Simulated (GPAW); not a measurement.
# Geometry or basis: what sets the conductance of ethane-1,2-diamine between two Au chains

How well does ethane-1,2-diamine between two Au chains conduct once its atoms have relaxed, and how much do cheaper levels lose?

Main program and level: GPAW 26.7.0; GPAW LCAO, PAW setups; relaxation of the junction within the symmetry of its start, lead ends held, in the first sound run; inputs show where later runs differ.

Most raw output is cut from this account.

## Step 1: Set-up

The cell holds 24 atoms: 12 Au, 2 N, 8 H and 2 C. Cell: a = 9.060 Å, b = 9.000 Å, c = 35.929 Å, α = 90.0°, β = 90.0°, γ = 90.0°. Regions: left lead, 6 atoms (6 Au); channel, 12 atoms (2 N, 8 H and 2 C); right lead, 6 atoms (6 Au). Vacuum lies along a and b. The structure is stacked along c, and the current runs across the ab planes.

## Step 2: Relaxation

Transmission follows bond lengths closely, so the atoms between the held lead ends are relaxed first, within whatever symmetry the start has.

run.py reads:

```python
import json
from ase import Atoms
from ase.constraints import FixAtoms
from ase.optimize import BFGS
from gpaw import GPAW, FermiDirac

device = Atoms(
    ['Au', 'Au', 'Au', 'Au', 'Au', 'Au', 'N', 'H', 'H', 'H', 'H', 'C', 'C', 'H', 'H', 'H', 'H', 'N', 'Au', 'Au', 'Au', 'Au', 'Au', 'Au'],
    positions=[
        [4.52998, 4.50000, 1.30000],
        [4.52998, 4.50000, 3.90000],
        [4.52998, 4.50000, 6.50000],
        [4.52998, 4.50000, 9.10000],
        [4.52998, 4.50000, 11.70000],
        [4.52998, 4.50000, 14.30000],
        [3.85714, 4.50000, 16.19404],
        [3.25000, 5.31360, 16.29214],
        [3.25001, 3.68639, 16.29215],
        [5.49148, 5.38160, 17.14772],
        [5.49149, 3.61841, 17.14773],
        [4.85119, 4.50001, 17.26503],
        [4.20878, 4.50002, 18.66430],
        [3.56851, 5.38162, 18.78160],
        [3.56848, 3.61843, 18.78161],
        [5.80996, 3.68640, 19.63718],
        [5.80997, 5.31361, 19.63720],
        [5.20284, 4.50001, 19.73529],
        [4.52998, 4.50000, 21.62933],
        [4.52998, 4.50000, 24.22933],
        [4.52998, 4.50000, 26.82933],
        [4.52998, 4.50000, 29.42933],
        [4.52998, 4.50000, 32.02933],
        [4.52998, 4.50000, 34.62933]],
    cell=[[9.05997, 0.0, 0.0], [0.0, 9.0, 0.0], [0.0, 0.0, 35.92933]],
    pbc=True)

device.set_constraint(FixAtoms([0, 1, 2, 3, 4, 19, 20, 21, 22, 23]))
device.calc = GPAW(mode='lcao', basis='dzp', xc='PBE', h=0.18,
                   kpts={'size': (1, 1, 2), 'gamma': True},
                   symmetry={'tolerance': 1e-3, 'extra_ids': [1, 1, 1, 1, 1, 0, 0, 0, 0, 0, 0, 0, 0, 0, 0, 0, 0, 0, 0, 1, 1, 1, 1, 1]},
                   occupations=FermiDirac(0.1), maxiter=250,
                   mixer=dict(beta=0.1, nmaxold=8, weight=100.0),
                   convergence=dict(density=0.0001), txt='relax.txt')
path = []
opt = BFGS(device, maxstep=0.15)
opt.attach(lambda: path.append((device.get_potential_energy(), device.positions.tolist(), device.get_forces().tolist())))
relaxed = bool(opt.run(fmax=0.05, steps=50))
json.dump(dict(relaxed=relaxed, path=path, positions=device.positions.tolist(), moments=device.get_magnetic_moments().tolist(),
               forces=device.get_forces(apply_constraint=False).tolist()), open('result.json', 'w'))
```

The run is started by

```bash
$ OMP_NUM_THREADS=1 OPENBLAS_NUM_THREADS=1 python run.py
```

It took 14 min on 1 thread of Arm Neoverse V1, shared host; peak memory 1.5 GiB.

The steps of the relaxation (22 of 31):

```tsv
step	energy less that of the first step (eV)	largest force (eV/Å)
1	0.0000	2.7451
2	-0.2626	1.4629
4	-0.3739	0.2715
5	-0.3789	0.1075
7	-0.3846	0.1220
8	-0.3891	0.2528
10	-0.3946	0.7840
11	-0.4147	0.4745
12	-0.4362	0.2393
14	-0.5096	0.9672
15	-0.5257	0.9088
17	-0.5949	0.8390
18	-0.6547	0.6239
20	-0.7586	0.2659
21	-0.7726	0.2257
22	-0.7668	0.2243
24	-0.7860	0.1932
25	-0.7963	0.1973
27	-0.8163	0.1449
28	-0.8197	0.1031
30	-0.8251	0.0642
31	-0.8252	0.0443
```

The atoms that moved most (Å):

```tsv
atom	dx	dy	dz	length
Au6	-0.749	0.000	-0.140	0.762
Au19	0.749	0.000	0.140	0.762
H9	-0.402	-0.014	0.305	0.505
H8	-0.402	0.014	0.305	0.505
H16	0.402	-0.014	-0.305	0.505
H17	0.402	0.014	-0.305	0.505
N18	0.425	0.000	-0.179	0.461
N7	-0.425	0.000	0.179	0.461
```

The relaxation lowered the energy of the cell by 0.825 eV (energies extrapolated to zero smearing; the optimiser's log prints free energies). The largest force left on a free atom is 0.044 eV/Å.

## Step 3: GPAW, dzp

Localised orbitals split the wire into layers that couple to their neighbours alone, which is what the Green's function method needs; double zeta with polarisation is the usual level for numbers.

This step: GPAW LCAO, PAW setups; Landauer transmission from Green's functions with principal layers (ASE), zero bias (GPAW 26.7.0).

run.py reads:

```python
import json
import numpy as np
from ase import Atoms
from ase.transport.calculators import TransportCalculator
from gpaw import GPAW, FermiDirac
from gpaw.lcao.tools import get_lcao_hamiltonian
from scipy.linalg import eigh

# The junction with lead layers at both ends, along the third cell vector
device = Atoms(
    ['Au', 'Au', 'Au', 'Au', 'Au', 'Au', 'N', 'H', 'H', 'H', 'H', 'C', 'C', 'H', 'H', 'H', 'H', 'N', 'Au', 'Au', 'Au', 'Au', 'Au', 'Au'],
    positions=[
        [4.52998, 4.50000, 1.30000],
        [4.52998, 4.50000, 3.90000],
        [4.52998, 4.50000, 6.50000],
        [4.52998, 4.50000, 9.10000],
        [4.52998, 4.50000, 11.70000],
        [3.78083, 4.50000, 14.15960],
        [3.43257, 4.50000, 16.37295],
        [2.84758, 5.32807, 16.59690],
        [2.84759, 3.67192, 16.59691],
        [5.25803, 5.39662, 16.91232],
        [5.25804, 3.60339, 16.91233],
        [4.66292, 4.50001, 17.20618],
        [4.39705, 4.50002, 18.72315],
        [3.80196, 5.39664, 19.01700],
        [3.80193, 3.60341, 19.01701],
        [6.21238, 3.67193, 19.33242],
        [6.21239, 5.32808, 19.33244],
        [5.62741, 4.50001, 19.55638],
        [5.27913, 4.50000, 21.76973],
        [4.52998, 4.50000, 24.22933],
        [4.52998, 4.50000, 26.82933],
        [4.52998, 4.50000, 29.42933],
        [4.52998, 4.50000, 32.02933],
        [4.52998, 4.50000, 34.62933]],
    cell=[[9.05997, 0.0, 0.0], [0.0, 9.0, 0.0], [0.0, 0.0, 35.92933]],
    pbc=True)

# One principal layer of the lead: the first 3 atoms of the device
lead = Atoms(
    ['Au', 'Au', 'Au'],
    positions=[
        [4.52998, 4.50000, 1.30000],
        [4.52998, 4.50000, 3.90000],
        [4.52998, 4.50000, 6.50000]],
    cell=[[9.05997, 0.0, 0.0], [0.0, 9.0, 0.0], [0.0, 0.0, 7.8]],
    pbc=True)

settings = dict(mode='lcao', basis='dzp', xc='PBE', h=0.18,
                occupations=FermiDirac(0.1), maxiter=250,
                mixer=dict(beta=0.1, nmaxold=8, weight=100.0),
                convergence=dict(density=0.0001))
energies = np.arange(-2, 2 + 1e-9, 0.025)
eta = 0.0001
n1, n2 = 1, 1
# k and -k transmit alike, so half of the mesh across the current serves
mesh = [(i, j) for i in range(n1) for j in range(n2) if (i, j) <= (-i % n1, -j % n2)]
weights = np.array([1 if (i, j) == (-i % n1, -j % n2) else 2 for i, j in mesh]) / (n1 * n2)


def ground_state(atoms, size, txt):
    atoms.calc = GPAW(kpts={'size': size, 'gamma': True}, symmetry={'tolerance': 1e-3}, txt=txt, **settings)
    atoms.get_potential_energy()
    return atoms.calc.get_fermi_level()


def blocks(atoms, fermi, points, nz, cells):
    """H - E_F S and S between cell 0 and the cells above it, at each point across the current."""
    kz = np.arange(nz) / nz
    calc = atoms.calc.fixed_density(kpts=[(*k, z) for k in points for z in kz], symmetry='off', txt=None)
    H, S = get_lcao_hamiltonian(calc)
    H = (H - fermi * S).reshape(len(H), len(points), nz, *S.shape[1:])
    S = S.reshape(H.shape[1:])
    phases = [np.exp(-2j * np.pi * kz * R) / nz for R in cells]
    return [(np.einsum('skzij,z->ksij', H, p), np.einsum('kzij,z->kij', S, p)) for p in phases]


def pair(a, b):
    return np.block([[a, b], [b.T.conj(), a]])


def count_channels(h, s, cells, nk=240):
    """Half the number of times that the lead's bands cross each energy, unfolded to its shortest repeat."""
    b = len(h) // cells
    bands = []
    for k in (np.arange(nk + 1) + 0.5) / nk:
        hk, sk = h[:b, :b].copy(), s[:b, :b].copy()
        for R in range(1, cells):
            phase, block = np.exp(2j * np.pi * k * R), slice(R * b, (R + 1) * b)
            hk += h[:b, block] * phase + (h[:b, block] * phase).T.conj()
            sk += s[:b, block] * phase + (s[:b, block] * phase).T.conj()
        w, u = eigh(sk)
        x = u[:, w > 1e-5] / w[w > 1e-5]**0.5  # drop near-dependent combinations
        bands.append(np.r_[eigh(x.T.conj() @ hk @ x, eigvals_only=True), [1e9] * (w <= 1e-5).sum()])
    below = np.array(bands)[:, :, None] < energies
    return (below[1:] != below[:-1]).sum((0, 1)) / 2


fermi_lead = ground_state(lead, (1, 1, 15), 'lead.txt')
fermi_device = ground_state(device, (1, 1, 2), 'device.txt')
T, channels, eigen, tail, misfit, shifts = [], [], [], 0.0, 0.0, []
for first in range(0, len(mesh), 192):
    points = [(i / n1, j / n2) for i, j in mesh[first:first + 192]]
    (H0k, S0k), (H1k, S1k), (H2k, _) = blocks(lead, fermi_lead, points, 5, range(3))
    [(Hk, Sk)] = blocks(device, fermi_device, points, 2, [0])
    tail = max(tail, abs(H2k).max())
    for H0, S0, H1, S1, H, S in zip(H0k, S0k, H1k, S1k, Hk, Sk):
        n = len(S0)
        # Shift the lead onto the potential of the device's first layer
        shift = ((H[:, 0, 0] - H0[:, 0, 0]) / S0[0, 0]).real.mean()
        shifts.append(shift)
        misfit = max(misfit, abs(H[:, :n, :n] - H0 - shift * S0).max())
        Tk, Ck, Ek = [], [], []
        for s in range(len(H)):
            t = s % len(H0)  # a lead without moments serves both spins
            h1, s1 = pair(H0[t] + shift * S0, H1[t] + shift * S1), pair(S0, S1)
            leads = dict(h1=h1, s1=s1, energies=energies, eta=eta, eta1=eta, eta2=eta)
            calc = TransportCalculator(h=H[s], s=S, eigenchannels=3, **leads)
            Tk.append(calc.get_transmission())
            Ek.append(np.sort(calc.eigenchannels_ne, axis=0)[::-1])
            Ck.append(count_channels(h1, s1, 6))
        T.append(Tk)
        channels.append(Ck)
        eigen.append(Ek)
T, channels = np.array(T), np.array(channels)
mean, open_channels = np.einsum('kse,k->se', T, weights), np.einsum('kse,k->se', channels, weights)

print(f'basis functions: device {len(S)}, principal layer {n}')
print(f'Fermi level: lead {fermi_lead:.4f} eV, device {fermi_device:.4f} eV; lead shifted by {np.mean(shifts):.4f} eV')
print(f'largest coupling past the next layer {tail:.2e} eV, largest misfit of the first layer {misfit:.3f} eV')
print('  E-E_F (eV)   ' + 'T (one spin)  channels')
for e, t, c in zip(energies, mean.T, open_channels.T):
    print(f'{e:10.3f}  ', *[f'{x:11.4e}' for x in t], *[f'{x:9.4f}' for x in c])

kT = 8.617333e-5 * 300
fine = np.linspace(energies[0], energies[-1], 4001)
both = np.exp(np.interp(fine, energies, np.log(np.maximum(mean.sum(0) * 2 / len(mean), 1e-30))))
fermi = lambda mu: 1 / (1 + np.exp(np.clip((fine - mu) / kT, -200, 200)))
slope = fermi(0) * (1 - fermi(0)) / kT
G = np.trapezoid(both * slope, fine) / 2
seebeck = -np.trapezoid(both * slope * fine, fine) / (2 * G * 300) * 1e6
print(f'conductance at 300 K: {G:.5g} G0 a cell; thermopower {seebeck:.4g} uV/K')
bias = [0.1, 0.2, 0.5, 1.0, 1.5, 2.0]
current = [38.74 * np.trapezoid(both * (fermi(V / 2) - fermi(-V / 2)), fine) for V in bias]
for V, I in zip(bias, current):
    print(f'current from the zero-bias T(E) at {V} V: {I:.5g} uA')
zero = abs(energies).argmin()
json.dump(dict(energies=energies.tolist(), T=mean.tolist(), channels=open_channels.tolist(), G=G, seebeck=seebeck,
               bias=bias, current=current, tail=tail, misfit=misfit, shift=np.mean(shifts), n_device=len(S), n_lead=n,
               fermi=[fermi_lead, fermi_device], energy=device.get_potential_energy(),
               moments=device.get_magnetic_moments().tolist(), mesh=mesh, weights=weights.tolist(),
               T_k=T[:, :, zero].tolist(), eigen=np.array(eigen[0]).tolist()), open('result.json', 'w'))
```

Elapsed: 67 s, on 1 thread; peak memory 1.7 GiB.

Numbers from this step:

| Item | Value |
| --- | --- |
| conductance | 0.008927 G₀ |
| largest coupling past the next principal layer | 2.46e-7 eV |
| largest misfit of the first principal layer | 0.04541 eV |
| shift that aligns the lead | -0.007587 eV |
| basis functions of the junction | 272 |
| basis functions of a principal layer | 45 |
| transmission at the Fermi level (one spin) | 0.009056 |

One spin. Transmission, zone mean against energy, zero at the Fermi level:

```tsv
energy (eV)	transmission, zone mean
-2.000	0.115
-1.925	0.496
-1.900	0.0874
-1.800	0.108
-1.700	0.0823
-1.600	0.0194
-1.500	0.00718
-1.400	0.0124
-1.300	0.0295
-1.200	0.0348
-1.100	0.0223
-1.000	0.0156
-0.900	0.0127
-0.800	0.0126
-0.700	0.0124
-0.600	0.0113
-0.500	0.0100
-0.400	0.00880
-0.300	0.00761
-0.200	0.00649
-0.100	0.00664
0.000	0.00906
0.100	0.00998
0.200	0.0106
0.300	0.0112
0.400	0.0118
0.500	0.0124
0.600	0.0130
0.700	0.0136
0.800	0.0141
0.900	0.0151
1.000	0.0159
1.100	0.0168
1.200	0.0179
1.300	0.0190
1.400	0.0204
1.500	0.0219
1.600	0.0237
1.700	0.0258
1.800	0.0282
1.900	0.0311
2.000	0.0346
```

Not self-consistent under bias; the bias window is split evenly. Table of current through one cell, from the zero-bias transmission by bias:

```tsv
bias (V)	current through one cell, from the zero-bias transmission (μA)
0.100	0.0688
0.200	0.135
0.500	0.333
1.000	0.723
1.500	1.20
2.000	1.75
```

Table of transmission of the three most open eigenchannels by energy, zero at the Fermi level:

```tsv
energy (eV)	channel 1	channel 2	channel 3
-2.000	0.114	2.3e-4	1.2e-5
-1.900	0.0865	8.8e-4	3.4e-5
-1.800	0.108	1.3e-4	3.1e-6
-1.700	0.0822	1.3e-4	4.1e-6
-1.600	0.0193	1.2e-4	3.3e-6
-1.500	0.00708	9.6e-5	2.6e-6
-1.400	0.0123	7.9e-5	2.0e-6
-1.300	0.0294	7.1e-5	1.9e-6
-1.200	0.0347	9.3e-5	4.6e-6
-1.100	0.0220	2.0e-4	1.2e-4
-1.000	0.0152	2.5e-4	9.6e-5
-0.900	0.0124	2.0e-4	6.4e-5
-0.800	0.0124	1.5e-4	4.4e-5
-0.700	0.0122	1.1e-4	3.5e-5
-0.600	0.0112	8.4e-5	2.6e-5
-0.500	0.00996	5.8e-5	1.9e-5
-0.400	0.00875	3.6e-5	1.3e-5
-0.300	0.00758	2.0e-5	8.9e-6
-0.200	0.00649	7.3e-7	5.7e-8
-0.100	0.00664	0	0
0.000	0.00906	0	0
0.100	0.00998	0	0
0.200	0.0106	0	0
0.300	0.0112	0	0
0.400	0.0118	0	0
0.500	0.0124	0	0
0.600	0.0130	0	0
0.700	0.0136	0	0
0.800	0.0141	0	0
0.900	0.0151	0	0
1.000	0.0159	0	0
1.100	0.0168	0	0
1.200	0.0179	0	0
1.300	0.0190	0	0
1.400	0.0204	0	0
1.500	0.0219	0	0
1.600	0.0237	0	0
1.700	0.0258	0	0
1.800	0.0282	0	0
1.900	0.0311	0	0
2.000	0.0346	0	0
```

Couplings past the next layer reach 2.5e-7 eV, small enough to drop; the matrix elements of the cell's first layer differ from the bulk lead's by up to 0.045 eV. That layer keeps its own values in the calculation, and only beyond it is the lead taken as perfect. The Fermi levels of lead and junction count from different zeros of potential, one for each periodic cell; with both set to zero, the small remaining shift is what aligns them. Without spin-orbit coupling, which is large for these atoms, channel counts and T are those of the scalar-relativistic bands. By hand: G = 0.008927 × 77.48 μS = 0.692 μS, a resistance of 1446 kΩ; at 0.1 V a linear junction would pass 0.0692 μA, and the integral over the bias window gives 0.0688 μA.

## Step 4: Single-zeta polarised basis

The second zeta is dropped, the polarisation orbitals stay.

run.py, as its differences from that of step 3:

```diff
@@ -49,3 +49,3 @@
 
-settings = dict(mode='lcao', basis='dzp', xc='PBE', h=0.18,
+settings = dict(mode='lcao', basis='szp(dzp)', xc='PBE', h=0.18,
                 occupations=FermiDirac(0.1), maxiter=250,
```

It took 60 s on 1 thread; peak memory 1.6 GiB.

This step gave:

| Quantity | Value |
| --- | --- |
| conductance | 0.009170 G₀ |
| largest coupling past the next principal layer | 2.47e-7 eV |
| largest misfit of the first principal layer | 0.04069 eV |
| shift that aligns the lead | -0.008458 eV |
| basis functions of the junction | 176 |
| basis functions of a principal layer | 27 |
| transmission at the Fermi level (one spin) | 0.009415 |

One spin. Transmission, zone mean against energy, zero at the Fermi level:

energy (eV), transmission, zone mean and a bar:
```
   -2.000      0.059 ########
   -1.900      0.059 ########
   -1.800      0.061 ########
   -1.700      0.068 #########
   -1.600      0.215 ##############################
   -1.500      0.028 ###
   -1.400      0.016 ##
   -1.300      0.027 ###
   -1.225      0.044 ######
   -1.200      0.035 ####
   -1.100      0.026 ###
   -1.000      0.017 ##
   -0.900      0.016 ##
   -0.800      0.011 #
   -0.700      0.010 #
   -0.600      0.009 #
   -0.500      0.009 #
   -0.400      0.008 #
   -0.300      0.008 
   -0.200      0.006 
   -0.100      0.005 
    0.000      0.009 #
    0.100      0.011 #
    0.200      0.013 #
    0.300      0.014 #
    0.400      0.015 #
    0.500      0.016 ##
    0.600      0.017 ##
    0.700      0.018 ##
    0.800      0.018 ##
    0.900      0.021 ##
    1.000      0.022 ##
    1.100      0.024 ###
    1.200      0.025 ###
    1.300      0.027 ###
    1.400      0.029 ###
    1.500      0.031 ####
    1.600      0.034 ####
    1.700      0.037 #####
    1.800      0.040 #####
    1.900      0.044 ######
    2.000      0.049 ######
```

Not self-consistent under bias; the bias window is split evenly. The current through one cell, from the zero-bias transmission by bias:

```tsv
bias (V)	current through one cell, from the zero-bias transmission (μA)
0.100	0.0705
0.200	0.139
0.500	0.356
1.000	0.801
1.500	1.32
2.000	1.99
```

The transmission of the three most open eigenchannels by energy, zero at the Fermi level:

```tsv
energy (eV)	channel 1	channel 2	channel 3
-2.000	0.0585	2.7e-4	1.2e-6
-1.900	0.0591	2.4e-4	5.1e-6
-1.800	0.0612	2.2e-4	2.2e-5
-1.700	0.0679	2.0e-4	1.7e-4
-1.600	0.179	0.0362	1.8e-4
-1.500	0.0278	1.5e-4	4.4e-5
-1.400	0.0161	1.7e-4	1.8e-5
-1.300	0.0269	1.4e-4	9.1e-6
-1.200	0.0347	2.4e-4	1.4e-4
-1.100	0.0253	6.7e-4	1.3e-4
-1.000	0.0158	5.9e-4	2.1e-4
-0.900	0.0159	4.3e-4	1.3e-4
-0.800	0.0109	3.3e-4	1.3e-4
-0.700	0.00925	2.4e-4	7.8e-5
-0.600	0.00860	1.8e-4	6.3e-5
-0.500	0.00849	1.2e-4	4.9e-5
-0.400	0.00838	8.4e-5	3.6e-5
-0.300	0.00751	4.2e-5	2.9e-5
-0.200	0.00628	1.8e-5	2.0e-8
-0.100	0.00477	9.6e-6	4.9e-9
0.000	0.00941	0	0
0.100	0.0114	0	0
0.200	0.0129	0	0
0.300	0.0141	0	0
0.400	0.0152	0	0
0.500	0.0163	0	0
0.600	0.0174	0	0
0.700	0.0185	0	0
0.800	0.0177	0	0
0.900	0.0208	0	0
1.000	0.0221	0	0
1.100	0.0236	0	0
1.200	0.0251	0	0
1.300	0.0269	0	0
1.400	0.0289	0	0
1.500	0.0312	0	0
1.600	0.0339	0	0
1.700	0.0369	0	0
1.800	0.0404	0	0
1.900	0.0444	0	0
2.000	0.0492	0	0
```

The conductance, 0.00917 G₀, lies 2.7 % above that of the dzp run.

## Step 5: Minimal basis

The minimal basis is the cheapest rung: no second zeta and no polarisation.

run.py, as its differences from that of step 4:

```diff
@@ -49,3 +49,3 @@
 
-settings = dict(mode='lcao', basis='szp(dzp)', xc='PBE', h=0.18,
+settings = dict(mode='lcao', basis='sz(dzp)', xc='PBE', h=0.18,
                 occupations=FermiDirac(0.1), maxiter=250,
```

The job ended after 46 s (1 thread; peak memory 1.6 GiB).

Numbers from this step:

```
conductance                                 : 0.006868 G₀
largest misfit of the first principal layer : 0.03337 eV
shift that aligns the lead                  : -0.003919 eV
basis functions of the junction             : 96
basis functions of a principal layer        : 18
transmission at the Fermi level (one spin)  : 0.007032
```

One spin. Table of transmission, zone mean by energy, zero at the Fermi level:

energy (eV), transmission, zone mean and a bar:
```
   -2.000      0.052 ###########
   -1.900      0.056 ############
   -1.800      0.064 ##############
   -1.700      0.082 ##################
   -1.650      0.136 ##############################
   -1.600      0.051 ###########
   -1.500      0.013 ##
   -1.400      0.017 ###
   -1.300      0.031 ######
   -1.250      0.048 ##########
   -1.200      0.034 #######
   -1.100      0.025 #####
   -1.000      0.014 ##
   -0.900      0.013 ##
   -0.800      0.009 #
   -0.700      0.007 #
   -0.600      0.006 #
   -0.500      0.006 #
   -0.400      0.006 #
   -0.300      0.006 
   -0.200      0.005 
   -0.100      0.004 
    0.000      0.007 #
    0.100      0.009 #
    0.200      0.010 #
    0.300      0.011 ##
    0.400      0.012 ##
    0.500      0.014 ##
    0.600      0.015 ##
    0.700      0.016 ###
    0.800      0.017 ###
    0.900      0.019 ###
    1.000      0.020 ####
    1.100      0.022 ####
    1.200      0.024 #####
    1.300      0.026 #####
    1.400      0.029 ######
    1.500      0.032 ######
    1.600      0.035 #######
    1.700      0.039 ########
    1.800      0.043 #########
    1.900      0.049 ##########
    2.000      0.055 ############
```

The conductance, 0.00687 G₀, lies 23 % below that of the dzp run.

[end of part 1 of 2]

[Logs are printed without paths, hosts, clocks, repeated set-up lines and the standing remarks that a program may print on its own settings, such as how far it seeks lower states.]

[Hosts, paths, dates, database ids (printed as entryN), source tags and the programs' standing remarks are cut or masked in the printed files.]
